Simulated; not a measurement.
# From contact to tunnelling in a linear Ir chain, part 2 of 4

Wanted: the passage from contact to tunnelling in a linear Ir chain.

DFT LDA, plane waves, PAW; relaxation of a chain's period (the session's first sound run).

So far. Step 2 (Relaxation of atoms and period): The cell's length comes to 2.244 Å with an absolute moment of 0.58 μB a cell. That is -14 % against the start, more than a small adjustment.

## 3. The perfect wire

This step: DFT LDA, plane waves, PAW; channels and complex bands of a perfect chain.

At the relaxed period the Bloch states of the perfect chain are found at each energy: those that move forward count the open channels, and those that decay describe how a disturbance dies away inside the wire itself. An energy step of 0.035 eV is under the 0.039 eV that the program asks for its thermal average at 300 K.

input.yaml reads:

```yaml
crystal:
  lattice:
    - [7.5, 0.0, 0.0]
    - [0.0, 7.5, 0.0]
    - [0.0, 0.0, 2.2435008315]
  atoms:
    - { symbol: Ir, position: [0.5, 0.5, 0.0], spin: 0.4 }
magnetization:
  spin_polarized: true
kpoints:
  mp_grid: { grid: [1, 1, 36] }
scf:
  occupations: { method: fermi_dirac, width: 0.05 }
hamiltonian:
  xc: lda
output:
  transmission:
    e_range: [-2, 2]
    de: 0.035
    kmesh: [1, 1]
    reduced_basis: true
    leads: [[0, 0]]
```

Command:

```sh
> dft run input.yaml --threads 4 --pin off --max-ram 8192MiB --backend cpu --events-out ev --progress --plain --runs-dir out
```

Numbers of over 12 decimals in the logs are rounded to 6 here.

The log of the run:

```text
[...]
Crystal: 1 atoms, lattice volume = 126.197 Å³
Basis set: ecut = 420 eV, 2463 PW (Γ)
Bands: 13, of which v1, the nominal top of the filled ones, is band 9 counted from 1 (8 counted from 0)
Symmetry: 16 space group operations
[...]
k-points: 19 of 36
[...]
Starting moments: Σ|m| = 0.4 μB on 1 of 1 site
[...]
SCF iter  12: F=-11658.794413 eV  HF=-11658.794413 eV  |F-HF|=1.82e-12  |Δ(HF+E_count)|=  2.62e-10  Δρ=1.40e-7 (↑6.97e-8 ↓1.40e-7)  dr2=1.25e-11  dr2_m=7.51e-12  M=0.610 μB ∫|m|=0.611 μB  ethr=1.00e-12  ⟨swp⟩=1.7  Hψ=1437  notcnv=0
SCF 1 converged in 12 iterations: F = -11658.794413 eV  dr2 = 1.25e-11
[...]
transmission: 6 of 36 steps passed
transmission: 9 of 36 steps passed
[...]
transmission: 36 of 36 steps passed
SCF converged after 12 iterations
Magnetization: 0.6095 μB (8.8048 up, 8.1952 down)
Absolute magnetization: 0.6113 μB (∫|ρ↑−ρ↓|, with the PAW one-centre terms)
[...]
Per-site moments (μB) at R_I (Å): [(0.436429, 0.925444)]
Free energy (F): -11658.794413 eV
[...]
Internal energy: -11658.777643 eV  (E = F + TS)
E sigma→0 (E₀):  -11658.786028 eV
Entropy (-TS):   -0.016770 eV (-16.770 meV/atom)
Fermi energy:    -2.552636 eV
[...]
--- Band table (eV; the first three rows and the last of 38) ---
  k-point 0 ↑: bands = [... 5 lower, -4.9375, -4.4039, -4.3987, -0.3613, -0.3613, 0.4282, 0.4282, 2.9051]
  k-point 1 ↑: bands = [... 5 lower, -4.9192, -4.3930, -4.3878, -0.5944, -0.5944, 0.6214, 0.6214, 2.9275]
  k-point 2 ↑: bands = [... 5 lower, -4.8643, -4.3604, -4.3553, -1.0502, -1.0502, 0.9633, 0.9633, 2.9946]
  k-point 18 ↓: bands = [... 5 lower, -7.1517, -2.2771, -2.2758, -1.3471, 3.2158, 8.1235, 8.1235, 8.5868]
--- Transmission ---
  basis      : 497 plane waves across, 3 finite elements along
  points     : 1, standing for a mesh of 1 x 1
  filling    : by the input's occupations and mesh, since the crystals that have channels conduct as metals do. If one of these is a semiconductor, that mesh has misplaced its level
  energies   : 115 from -2.000000 to 1.990000 eV about the Fermi level, 0.035000 eV apart; the leads are filled to 0.000000 eV, and channels, transmission and decay are at -0.005000 eV
  crystal 0  : Ir1, at the sites [0, 0], period 2.2435 Å: whole cells are its period
    offset         : up to 0.0000 Å between an atom of the period and one for which it stands
    filled         : 1.7 meV over the level at which it is neutral
    channels       : 4.000000e0 up, 6.000000e0 down
    conductance    : 6.8888e14 S/m² at 300 K; may be off by some 0.0 % by where its bands' edges are placed, 0.0 % from the distance to neutral
```

Wall time 12 s (4 threads of Arm Neoverse V2, shared host); peak memory 0.4 GiB; 39 s of CPU time.

This step gave:

| Item | Value |
| --- | --- |
| energy at zero smearing | -11658.7860 eV |
| total moment | 0.6095 μB |
| absolute moment | 0.6113 μB |
| channels at the energy nearest the Fermi level, spin up | 4 |
| channels at the energy nearest the Fermi level, spin down | 6 |
| conductance of the lead as this run defines it | 5.001 G₀ |
| band gap | 0 eV |

The open channels of the lead by energy, zero at the Fermi level:

```tsv
energy (eV)	spin up	spin down
-2.000	4	4
-1.790	6	4
-1.615	6	4
-1.405	6	6
-1.195	6	6
-0.985	6	6
-0.810	6	6
-0.600	6	6
-0.390	6	6
-0.215	6	6
-0.005	4	6
0.205	4	6
0.415	4	4
0.590	4	4
0.800	4	4
1.010	3	4
1.185	3	4
1.395	3	3
1.605	3	3
1.815	3	3
```

Spin up; the slowest values at each energy, most degenerate partners merged, listed up to 1.5 1/Å. Im kz of the slowest decaying states against energy, zero at the Fermi level:

```tsv
energy (eV)	decay 1 (Å⁻¹)	decay 2 (Å⁻¹)	decay 3 (Å⁻¹)	decay 4 (Å⁻¹)
-2.0000	0.284	0.289	1.35	1.41
-1.7550	1.33	1.39	-	-
-1.5100	1.30	1.37	-	-
-1.2650	1.28	1.34	1.48	-
-0.9850	1.25	1.31	1.46	-
-0.7400	1.22	1.29	1.44	-
-0.4950	1.20	1.26	1.41	-
-0.2500	1.17	1.24	1.39	-
-0.0050	0.255	0.255	1.14	1.21
0.2400	0.386	0.386	1.12	1.18
0.4850	0.474	0.474	1.09	1.16
0.7650	0.548	0.548	1.05	1.12
1.0100	0.144	0.600	0.600	1.02
1.2550	0.230	0.644	0.644	0.994
1.5000	0.287	0.681	0.681	0.963
1.7450	0.330	0.713	0.713	0.931
```

Spin down; the slowest values at each energy, most degenerate partners merged, listed up to 1.5 1/Å. The Im kz of the slowest decaying states by energy, zero at the Fermi level:

```tsv
energy (eV)	decay 1 (Å⁻¹)	decay 2 (Å⁻¹)	decay 3 (Å⁻¹)	decay 4 (Å⁻¹)
-2.000	0.527	0.531	1.36	1.42
-1.790	0.419	0.424	1.34	1.40
-1.615	0.294	0.301	1.32	1.38
-1.405	1.30	1.36	-	-
-1.195	1.28	1.34	1.48	-
-0.985	1.25	1.32	1.46	-
-0.810	1.24	1.30	1.45	-
-0.600	1.21	1.28	1.43	-
-0.390	1.19	1.26	1.41	-
-0.215	1.17	1.24	1.39	-
-0.005	1.15	1.21	1.37	-
0.205	1.13	1.19	1.35	-
0.415	0.227	0.228	1.10	1.17
0.590	0.334	0.335	1.08	1.15
0.800	0.422	0.422	1.06	1.12
1.010	0.487	0.487	1.03	1.10
1.185	0.532	0.532	1.01	1.08
1.395	0.160	0.578	0.578	0.982
1.605	0.228	0.617	0.617	0.955
1.815	0.276	0.651	0.651	0.928
```

By hand: the program gives 6.8888 × 10^14 S/m² over the cell's cross-section of 56.25 Å² = 5.625 × 10^-19 m², so one cell conducts 3.875 × 10^-4 S. Divided by G0 = 2e²/h = 7.748 × 10^-5 S this is 5.00 G0, a resistance of 2.58 kΩ.

At the computed energy nearest the Fermi level there are 4 spin-up and 6 spin-down channels, and the thermal average gives 5.00 G₀.

## 4. Transmission between the leads, stretch of the bond -0.2 Å, k-mesh 1×1×5

This step: DFT LDA, plane waves, PAW; transmission of a junction in a chain.

System of this step: linear Ir chain. The cell holds 12 atoms: 12 Ir. Its edges and angles: a = 7.500 Å, b = 7.500 Å, c = 26.722 Å, α = 90.0°, β = 90.0°, γ = 90.0°. Vacuum lies along a and b. The structure's axis is c.

The cell is now read as a scatterer between two semi-infinite leads, named by two sites one period apart. The scattering states in its self-consistent potential are matched to the leads' states at each energy. One point across is taken, as for a wire in vacuum.

input.yaml reads:

```yaml
crystal:
  lattice:
    - [7.5, 0.0, 0.0]
    - [0.0, 7.5, 0.0]
    - [0.0, 0.0, 26.7220099782]
  atoms:
    - { symbol: Ir, position: [0.5, 0.5, 0.0], spin: 0.4 }
    - { symbol: Ir, position: [0.5, 0.5, 0.083957039], spin: 0.4 }
    - { symbol: Ir, position: [0.5, 0.5, 0.167914078], spin: 0.4 }
    - { symbol: Ir, position: [0.5, 0.5, 0.251871117], spin: 0.4 }
    - { symbol: Ir, position: [0.5, 0.5, 0.335828156], spin: 0.4 }
    - { symbol: Ir, position: [0.5, 0.5, 0.419785195], spin: 0.4 }
    - { symbol: Ir, position: [0.5, 0.5, 0.496257767], spin: 0.4 }
    - { symbol: Ir, position: [0.5, 0.5, 0.580214805], spin: 0.4 }
    - { symbol: Ir, position: [0.5, 0.5, 0.664171844], spin: 0.4 }
    - { symbol: Ir, position: [0.5, 0.5, 0.748128883], spin: 0.4 }
    - { symbol: Ir, position: [0.5, 0.5, 0.832085922], spin: 0.4 }
    - { symbol: Ir, position: [0.5, 0.5, 0.916042961], spin: 0.4 }
magnetization:
  spin_polarized: true
kpoints:
  mp_grid: { grid: [1, 1, 5] }
scf:
  occupations: { method: fermi_dirac, width: 0.05 }
hamiltonian:
  xc: lda
output:
  transmission:
    e_range: [-2, 2]
    de: 0.035
    kmesh: [1, 1]
    reduced_basis: true
    leads: [[11, 0]]
  dos: { projected: true, e_range: [-4, 3] }
  write_potential: true
  write_density: true
  volumetric_format: npy
```

The log of the run:

```text
[...]
Crystal: 12 atoms, lattice volume = 1503.113 Å³
Basis set: ecut = 420 eV, 29393 PW (Γ)
Bands: 126, of which v1, the nominal top of the filled ones, is band 102 counted from 1 (101 counted from 0)
Symmetry: 16 space group operations
[...]
k-points: 3 of 5
[...]
Starting moments: Σ|m| = 4.8 μB on 12 of 12 sites
[...]
SCF iter  14: F=-139904.995940 eV  HF=-139904.995940 eV  |F-HF|=5.82e-9  |Δ(HF+E_count)|=  2.62e-10  Δρ=4.67e-7 (↑1.29e-7 ↓4.67e-7)  dr2=6.71e-9  dr2_m=9.35e-10  M=6.693 μB ∫|m|=6.723 μB  ethr=1.05e-11  ⟨swp⟩=2.0  Hψ=1227  notcnv=0
SCF 1 converged in 14 iterations: F = -139904.995940 eV  dr2 = 6.71e-9
[...]
transmission: 68 of 408 steps passed
transmission: 102 of 408 steps passed
[...]
transmission: 408 of 408 steps passed
SCF converged after 14 iterations
Magnetization: 6.6934 μB (105.3467 up, 98.6533 down)
Absolute magnetization: 6.7228 μB (∫|ρ↑−ρ↓|, with the PAW one-centre terms)
[...]
Per-site moments (μB) at R_I (Å): [(0.442753, 0.925444), (0.371739, 0.925444), (0.378931, 0.925444), (0.455613, 0.925444), (0.440300, 0.925444), (0.276396, 0.842944), (0.276396, 0.842944), (0.440300, 0.925444), (0.455613, 0.925444), (0.378931, 0.925444), (0.371739, 0.925444), (0.442753, 0.925444)]
Free energy (F): -139904.995940 eV
[...]
Internal energy: -139904.798085 eV  (E = F + TS)
E sigma→0 (E₀):  -139904.897013 eV
Entropy (-TS):   -0.197855 eV (-16.488 meV/atom)
Fermi energy:    -2.506228 eV
[...]
--- Band table (eV; the first three rows and the last of 6) ---
  k-point 0 ↑: bands = [... 98 lower, -2.9099, -2.8151, -2.8050, -2.8041, -2.7855, -2.7846, -2.6575, -2.6569, ... 20 higher]
  k-point 1 ↑: bands = [... 98 lower, -2.8821, -2.8521, -2.8510, -2.7471, -2.7463, -2.6629, -2.6623, -2.6455, ... 20 higher]
  k-point 2 ↑: bands = [... 98 lower, -2.8295, -2.7113, -2.7106, -2.6779, -2.6773, -2.5390, -2.5390, -2.4623, ... 20 higher]
  k-point 2 ↓: bands = [... 98 lower, -2.4960, -2.3207, -2.3207, -2.2837, -2.2823, -2.2549, -2.2536, -2.2425, ... 20 higher]
--- Transmission ---
  basis      : 497 plane waves across, 34 finite elements along
  points     : 1, standing for a mesh of 1 x 1
[...]
crystal 0  : Ir1, at the sites [11, 0], period 2.2435 Å, over 26.92 Å; its Hamiltonian steps by up to 29.0 meV: too much for a lead, lay more layers or, if its atoms are ordered, name the step of that order
[...]
filled         : 3.2 meV under the level at which it is neutral
    channels       : 4.000000e0 up, 6.000000e0 down
[...]
junction   : crystal 0 to crystal 0, -0.42 to 24.05 Å
    transmission   : 3.771199e0 up, 5.825820e0 down
    error estimate : 6.489119e-4 up, 2.237937e-3 down from the reduction of the transverse basis, at the most 7.172769e-3 at 0.275000 eV
    conductance    : 6.6130e14 S/m² at 300 K (6.6128e14 on every other energy)
    error estimate : 0.0 % from the energy spacing and 0.0 % from band edges of the leads and from resonances (wavevectors taken as independent; lower de), 0.0 % from the reduction of the transverse basis, 0.2 % from the steps of its leads' Hamiltonians or their offsets (lay more layers), 0.0 % from the distance to neutral
    resistance     : 5.3242e-5 Ω µm² beyond half of each lead's own
```

It took 80 s on 4 threads; peak memory 3.4 GiB; 5 min of CPU time.

Numbers from this step:

```yaml
energy_at_zero_smearing: -139904.8970 eV
total_moment: 6.693 μB
absolute_moment: 6.723 μB
transmission_at_the_energy_nearest_the_fermi_level_spin_up: 3.771
transmission_at_the_energy_nearest_the_fermi_level_spin_down: 5.826
step_of_the_lead_s_hamiltonian: 29 meV
conductance_of_the_junction: 4.801 G₀
```

Transmission against energy, zero at the Fermi level:

```tsv
energy (eV)	spin up	spin down
-2.000	3.45	3.15
-1.790	3.75	3.38
-1.615	4.65	3.51
-1.405	4.85	3.89
-1.195	5.43	4.56
-0.985	5.55	5.23
-0.810	5.73	5.50
-0.635	5.79	5.66
-0.600	5.78	5.68
-0.390	5.50	5.79
-0.215	5.81	5.83
-0.005	3.77	5.83
0.205	3.72	5.87
0.240	3.71	5.88
0.415	3.68	3.88
0.590	3.66	3.87
0.800	3.43	3.81
1.010	2.84	3.67
1.185	2.84	3.30
1.395	2.82	2.85
1.605	2.79	2.82
1.815	2.72	2.80
```

The open channels of the lead by energy, zero at the Fermi level:

```tsv
energy (eV)	spin up	spin down
-2.000	4	4
-1.790	6	4
-1.615	6	4
-1.405	6	6
-1.195	6	6
-0.985	6	6
-0.810	6	6
-0.600	6	6
-0.390	6	6
-0.215	6	6
-0.005	4	6
0.205	4	6
0.415	4	4
0.590	4	4
0.800	4	4
1.010	3	4
1.185	3	4
1.395	3	3
1.605	3	3
1.815	3	3
```

Projected DOS an atom over height of the atomic layer and energy from the Fermi level. Layers: Ir Ir Ir Ir Ir Ir Ir Ir Ir Ir Ir Ir (hydrogen named only where alone); broadened by a Gaussian of 0.15 eV, since few k-points sample the long cell.

Ten even steps from '0' (0.30 states/eV) to '9' (3.41 states/eV), each cell a mean:
```
110001100011
111112211111
222222222222
233212212332
334433334433
655654456556
777776677777
787876678787
666675576666
676684486676
888893398888
898983389898
878876678878
657659956756
434338833434
222124421222
101023320101
101021120101
010110011010
020120021020
110110011011
200310013002
```
Columns: height of the atomic layer (Å) from 2.2e-9 to 24.5; rows upwards: energy from the Fermi level (eV) from -3.98 to 1.47.

Site moment by atom:

```tsv
atom	site moment (μB)
Ir1	0.443
Ir2	0.372
Ir3	0.379
Ir4	0.456
Ir5	0.440
Ir6	0.276
Ir7	0.276
Ir8	0.440
Ir9	0.456
Ir10	0.379
Ir11	0.372
Ir12	0.443
```

By hand: the program gives 6.6130 × 10^14 S/m² over the cell's cross-section of 56.25 Å² = 5.625 × 10^-19 m², so one cell conducts 3.720 × 10^-4 S. Divided by G0 = 2e²/h = 7.748 × 10^-5 S this is 4.80 G0, a resistance of 2.69 kΩ.

The conductance is 4.80 G₀, with 4 spin-up and 6 spin-down channels open in the lead. The lead's Hamiltonian steps by 29.0 meV, which the program calls too much for a lead.

## 5. Transmission, stretch of the bond 0.3 Å, k-mesh 1×1×5

The bond is now opened by 0.3 Å, the other bonds kept.

The cell differs from the one that the last finished run ended in (c 26.722 → 27.222 Å).

input.yaml, the sections that differ from step 4:

```yaml
crystal:
  lattice:
    - [7.5, 0.0, 0.0]
    - [0.0, 7.5, 0.0]
    - [0.0, 0.0, 27.2220099782]
  atoms:
    - { symbol: Ir, position: [0.5, 0.5, 0.0], spin: 0.4 }
    - { symbol: Ir, position: [0.5, 0.5, 0.082414959], spin: 0.4 }
    - { symbol: Ir, position: [0.5, 0.5, 0.164829918], spin: 0.4 }
    - { symbol: Ir, position: [0.5, 0.5, 0.247244876], spin: 0.4 }
    - { symbol: Ir, position: [0.5, 0.5, 0.329659835], spin: 0.4 }
    - { symbol: Ir, position: [0.5, 0.5, 0.412074794], spin: 0.4 }
    - { symbol: Ir, position: [0.5, 0.5, 0.505510247], spin: 0.4 }
    - { symbol: Ir, position: [0.5, 0.5, 0.587925206], spin: 0.4 }
    - { symbol: Ir, position: [0.5, 0.5, 0.670340165], spin: 0.4 }
    - { symbol: Ir, position: [0.5, 0.5, 0.752755124], spin: 0.4 }
    - { symbol: Ir, position: [0.5, 0.5, 0.835170082], spin: 0.4 }
    - { symbol: Ir, position: [0.5, 0.5, 0.917585041], spin: 0.4 }
# magnetization, kpoints, scf, hamiltonian, output: as in step 4
```

The log of the run:

```text
[...]
Crystal: 12 atoms, lattice volume = 1531.238 Å³
Basis set: ecut = 420 eV, 29955 PW (Γ)
Bands: 126, of which v1, the nominal top of the filled ones, is band 102 counted from 1 (101 counted from 0)
Symmetry: 16 space group operations
[...]
k-points: 3 of 5
[...]
Starting moments: Σ|m| = 4.8 μB on 12 of 12 sites
[...]
SCF iter  14: F=-139905.027306 eV  HF=-139905.027306 eV  |F-HF|=3.49e-9  |Δ(HF+E_count)|=  7.28e-10  Δρ=2.48e-7 (↑7.32e-8 ↓2.48e-7)  dr2=3.76e-9  dr2_m=2.41e-10  M=7.427 μB ∫|m|=7.459 μB  ethr=2.77e-12  ⟨swp⟩=11.8  Hψ=2636  notcnv=0
SCF 1 converged in 14 iterations: F = -139905.027306 eV  dr2 = 3.76e-9
[...]
transmission: 68 of 408 steps passed
transmission: 102 of 408 steps passed
[...]
transmission: 408 of 408 steps passed
SCF converged after 14 iterations
Magnetization: 7.4273 μB (105.7137 up, 98.2863 down)
Absolute magnetization: 7.4551 μB (∫|ρ↑−ρ↓|, with the PAW one-centre terms)
[...]
Per-site moments (μB) at R_I (Å): [(0.367661, 0.925444), (0.485164, 0.925444), (0.461165, 0.925444), (0.349614, 0.925444), (0.406418, 0.925444), (0.549313, 0.925444), (0.549313, 0.925444), (0.406418, 0.925444), (0.349614, 0.925444), (0.461165, 0.925444), (0.485164, 0.925444), (0.367661, 0.925444)]
Free energy (F): -139905.027306 eV
[...]
Internal energy: -139904.817814 eV  (E = F + TS)
E sigma→0 (E₀):  -139904.922560 eV
Entropy (-TS):   -0.209492 eV (-17.458 meV/atom)
Fermi energy:    -2.606692 eV
[...]
--- Band table (eV; the first three rows and the last of 6) ---
  k-point 0 ↑: bands = [... 98 lower, -3.0504, -2.9445, -2.9438, -2.9064, -2.8996, -2.8987, -2.7907, -2.7901, ... 20 higher]
  k-point 1 ↑: bands = [... 98 lower, -2.9741, -2.9652, -2.9652, -2.8767, -2.8760, -2.7944, -2.7939, -2.7729, ... 20 higher]
  k-point 2 ↑: bands = [... 98 lower, -2.9819, -2.8518, -2.8512, -2.8031, -2.8024, -2.6646, -2.6646, -2.6210, ... 20 higher]
  k-point 2 ↓: bands = [... 98 lower, -2.5756, -2.4209, -2.4101, -2.4101, -2.3877, -2.3862, -2.3545, -2.3531, ... 20 higher]
--- Transmission ---
  basis      : 497 plane waves across, 34 finite elements along
  points     : 1, standing for a mesh of 1 x 1
[...]
filled         : 5.6 meV under the level at which it is neutral
    channels       : 4.000000e0 up, 6.000000e0 down
[...]
junction   : crystal 0 to crystal 0, -0.42 to 24.55 Å
    transmission   : 3.445495e0 up, 5.578326e0 down
[...]
conductance    : 6.2092e14 S/m² at 300 K (6.2205e14 on every other energy)
[...]
resistance     : 1.4167e-4 Ω µm² beyond half of each lead's own
```

Elapsed: 86 s, on 4 threads; peak memory 3.5 GiB.

This step gave:

- energy at zero smearing: -139904.9226 eV
- total moment: 7.427 μB
- absolute moment: 7.455 μB
- transmission at the energy nearest the Fermi level, spin up: 3.445
- transmission at the energy nearest the Fermi level, spin down: 5.578
- step of the lead's Hamiltonian: 43.1 meV
- conductance of the lead as this run defines it: 5.006 G₀
- conductance of the junction: 4.508 G₀

The transmission by energy, zero at the Fermi level:

```tsv
energy (eV)	spin up	spin down
-2.000	2.81	2.43
-1.790	3.00	2.62
-1.615	3.84	2.74
-1.405	3.61	3.00
-1.195	4.22	3.27
-0.985	4.55	3.57
-0.810	5.06	3.89
-0.635	5.40	4.22
-0.600	5.36	4.29
-0.390	4.66	4.74
-0.285	5.02	4.97
-0.215	4.10	5.16
-0.005	3.45	5.58
0.065	3.41	5.60
0.205	3.35	5.25
0.415	3.31	3.70
0.590	3.28	3.68
0.800	2.85	3.54
1.010	2.66	3.32
1.185	2.65	3.02
1.395	2.63	2.68
1.605	2.58	2.65
1.815	2.48	2.63
```

Projected DOS an atom over height of the atomic layer and energy from the Fermi level. Layers: Ir Ir Ir Ir Ir Ir Ir Ir Ir Ir Ir Ir (hydrogen named only where alone); broadened by a Gaussian of 0.15 eV, since few k-points sample the long cell.

Ten even steps from '0' (0.29 states/eV) to '9' (3.72 states/eV), each cell a mean:
```
001110011100
111111111111
211221122112
221232232122
333344443333
455456654554
677668866776
767769967767
666649946666
657659956756
777778877777
878897798878
786786687687
565654456565
333422224333
221212212122
110101101011
101001100101
102011110201
111011110111
020021120020
020021120020
```
Columns: height of the atomic layer (Å) from 2.3e-9 to 25.0 (not evenly spaced); rows upwards: energy from the Fermi level (eV) from -3.98 to 1.47.

Site moment by atom:

```tsv
atom	site moment (μB)
Ir1	0.368
Ir2	0.485
Ir3	0.461
Ir4	0.350
Ir5	0.406
Ir6	0.549
Ir7	0.549
Ir8	0.406
Ir9	0.350
Ir10	0.461
Ir11	0.485
Ir12	0.368
```

The conductance is 4.51 G₀, with 4 spin-up and 6 spin-down channels open in the lead. The conductance is 0.94 times that of the last run that gave one. The lead's Hamiltonian steps by 43.1 meV, which the program calls too much for a lead.

(Part 2 of 4 ends here.)

[Logs are printed without paths, hosts, clocks, repeated set-up lines and the standing remarks that a program may print on its own settings, such as how far it seeks lower states.]

[Hosts, paths, dates, database ids (printed as entryN), source tags and the programs' standing remarks are cut or masked in the printed files.]
